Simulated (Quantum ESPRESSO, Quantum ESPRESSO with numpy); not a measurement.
# CdH2 (invented, CdI2 type): deformation potentials from strained cells, part 2 of 2

What does a small strain do to the gap and valleys of CdH2 (invented, CdI2 type)? The cell was relaxed beforehand at this level; its volume lies 16.4 % under that of the starting entry.

Quantum ESPRESSO 7.5; DFT PBE, scalar-relativistic, plane waves, SG15 norm-conserving pseudopotentials.

So far. Step 2 (Ground state): At this level the gap is 1.63 eV on the k-mesh of the self-consistent run, which can miss the band edges. Step 3 (Effective masses): The refined gap is 1.601 eV, 33 meV under the value on the ground-state mesh, which misses an extremum.

## Step 14: Ground state of the strained cell: along z, -1 %

The cell differs from the one that the last finished run ended in (c 5.208 → 5.105 Å).

Input file relax.in:

```
 &control
    calculation='relax',
    prefix='x',
    outdir='./tmp',
    pseudo_dir='./pseudo',
    tprnfor=.true.,
    tstress=.true.,
    forc_conv_thr=1.5d-04,
    etot_conv_thr=1.0d-06,
    nstep=40,
 /
 &system
    ibrav=0,
    nat=3,
    ntyp=2,
    ecutwfc=60.0,
    occupations='fixed',
    nbnd=13,
 /
 &electrons
    conv_thr=1.0d-10,
    mixing_beta=0.7,
    electron_maxstep=100,
 /
 &ions
 /
ATOMIC_SPECIES
 Cd    112.4140  Cd.upf
 H       1.0080  H.upf
CELL_PARAMETERS angstrom
     3.169670941    0.000000000    0.000000000
    -1.584835470    2.745015557    0.000000000
     0.000000000    0.000000000    5.104715792
ATOMIC_POSITIONS crystal
 Cd     0.000000000   0.000000000   0.000000000
 H      0.333333333   0.666666667   0.197676118
 H      0.666666667   0.333333333   0.802323882
K_POINTS automatic
 9 9 4 0 0 0
```

Run with:

```sh
> OMP_NUM_THREADS=1 mpirun -n 4 pw.x -nk 4 -in relax.in > relax.out
```

The job ended after 22 s (4 MPI ranks of Arm Neoverse V1, shared host; peak memory 0.14 GiB; 88 s of CPU time).

## Step 15: Strained cell: along z, -1 %

Input file bands.in:

```
 &control
  verbosity = 'high'
    calculation='bands',
    prefix='x',
    outdir='./tmp',
    pseudo_dir='./pseudo',
 /
 &system
  nbnd = 17
    ibrav=0,
    nat=3,
    ntyp=2,
    ecutwfc=60.0,
    occupations='fixed',
 /
 &electrons
  diago_full_acc = .true.
  diago_thr_init = 1.0d-9
    conv_thr=1.0d-10,
    mixing_beta=0.7,
    electron_maxstep=100,
 /
 ATOMIC_SPECIES
 Cd    112.4140  Cd.upf
 H       1.0080  H.upf
CELL_PARAMETERS angstrom
     3.169670941    0.000000000    0.000000000
    -1.584835470    2.745015557    0.000000000
     0.000000000    0.000000000    5.104715792
ATOMIC_POSITIONS crystal
 Cd     0.000000000   0.000000000   0.000000000
 H      0.333333333   0.666666667   0.199638016
 H      0.666666667   0.333333333   0.800361984
K_POINTS crystal
 4
   0.333333333  0.333333333  0.000000000 1
  -0.472561171  0.236280585  0.000000000 1
  -0.236280585 -0.236280585  0.000000000 1
  -0.236280585  0.472561171  0.000000000 1
```

Run with:

```sh
> OMP_NUM_THREADS=1 mpirun -n 4 pw.x -nk 4 -in bands.in > bands.out
```

Run time: 1 s. Hardware: 4 MPI ranks; peak memory 0.14 GiB; 3.7 s of CPU time.

From the highest filled level of the list; bands 1 to 11 are filled. Levels at the listed points:

```
     k1       k2  k3  band 9 (eV)  band 10 (eV)  band 11 (eV)  band 12 (eV)  band 13 (eV)  band 14 (eV)
 0.3333   0.3333   0       -7.308        -1.247        -1.247         1.581         6.776         6.776
-0.4726   0.2363   0       -7.213        -3.938             0         3.272         5.382         7.209
-0.2363  -0.2363   0       -7.213        -3.938             0         3.272         5.382         7.209
-0.2363   0.4726   0       -7.213        -3.938             0         3.272         5.382         7.209
```

## Step 16: Deformation potentials

Levels of different cells share no zero. Differences between bands need none; single edges are taken against the potential at the nuclei and a deep semicore band.

This step: DFT PBE, scalar-relativistic, plane waves, SG15 norm-conserving pseudopotentials (Quantum ESPRESSO with numpy post-processing).

Numbers from this step:

| Property | Result |
| --- | --- |
| modulus for uniform scaling (Voigt) | 24.9 GPa |
| conduction volume potential | -3.585 eV, from the deepest semicore band |
| valence volume potential | -1.323 eV, from the deepest semicore band |
| longitudinal constants | 67.1, 67.1, 2 GPa, along x, y and z of the run's Cartesian frame, ions relaxed |
| effective acoustic potentials | 4.27, 2.13 eV, electrons and holes, as the scattering model takes them: the volume part, with a shear part where a uniaxial potential or b and d were obtained; below cubic symmetry the r.m.s. over the strain directions that were run, each counted once |
| bulk modulus | 1.9 GPa |
| volume deformation potential of the gap | -2.263 eV, dE_gap/dlnV |

Central differences at +-0.01; hydro per unit volume strain; mean over a degenerate set; potential at the nuclei: smooth potential under a Gaussian of 0.2 Å, mean over atoms; neither reference gives absolute potentials. Deformation, by row:

```
strain        band     point  kx (Å⁻¹)  ky (Å⁻¹)  kz (Å⁻¹)  dE/d(strain), from the electrostatic potential at the nuclei (eV)  the same from the deepest semicore band (eV)  lowest branch less the mean (eV)  highest branch less the mean (eV)
 hydro  conduction         K     0.661     1.144         0                                                             -3.755                                        -3.585                                 -                                  -
 hydro     valence  Γ-K 0.71    -0.937         0         0                                                             -1.492                                        -1.323                                 -                                  -
    xx  conduction         K     0.661     1.144         0                                                             -6.182                                        -5.941                                 -                                  -
    xx     valence  Γ-K 0.71    -0.937         0         0                                                             -5.245                                        -5.004                                 -                                  -
    xx     valence  Γ-K 0.71    -0.468    -0.811         0                                                             -0.085                                         0.156                                 -                                  -
    zz  conduction         K     0.661     1.144         0                                                                1.1                                         1.116                                 -                                  -
    zz     valence  Γ-K 0.71    -0.937         0         0                                                             -0.861                                        -0.845                                 -                                  -
```

One per cent more volume, by uniform scaling, moves the gap of 1.60 eV by -23 meV.

## Step 17: Results

| Quantity | Value |
| --- | --- |
| modulus for uniform scaling (Voigt) | 24.9 GPa |
| conduction volume potential | -3.585 eV, from the deepest semicore band |
| valence volume potential | -1.323 eV, from the deepest semicore band |
| longitudinal constants | 67.1, 67.1, 2 GPa, along x, y and z of the run's Cartesian frame, ions relaxed |
| effective acoustic potentials | 4.27, 2.13 eV, electrons and holes, as the scattering model takes them: the volume part, with a shear part where a uniaxial potential or b and d were obtained; below cubic symmetry the r.m.s. over the strain directions that were run, each counted once |
| bulk modulus | 1.9 GPa |
| volume deformation potential of the gap | -2.263 eV, dE_gap/dlnV |

The gap changes by -2.26 eV per unit of uniform volume strain; no pressure coefficient is given, since the simple scheme used here fails for monoclinic and triclinic cells, for very soft cells and where levels near the edge can cross. Uniform shrinking of the cell opens the gap. Differences between bands need no reference. Shifts of a single edge depend on the reference, and neither one used here is absolute. Spin–orbit coupling is left out, which can shift and split bands of the heavier elements. The structure was built on a prototype and is not known to exist; its stability against other structures was not tested.

[Launcher and loader lines and one remark on files are left out of these logs.]

[Logs are printed without paths, hosts, clocks, repeated set-up lines and the standing remarks that a program may print on its own settings, such as how far it seeks lower states.]

[Hosts, paths, dates, database ids (printed as entryN), source tags and the programs' standing remarks are cut or masked in the printed files.]
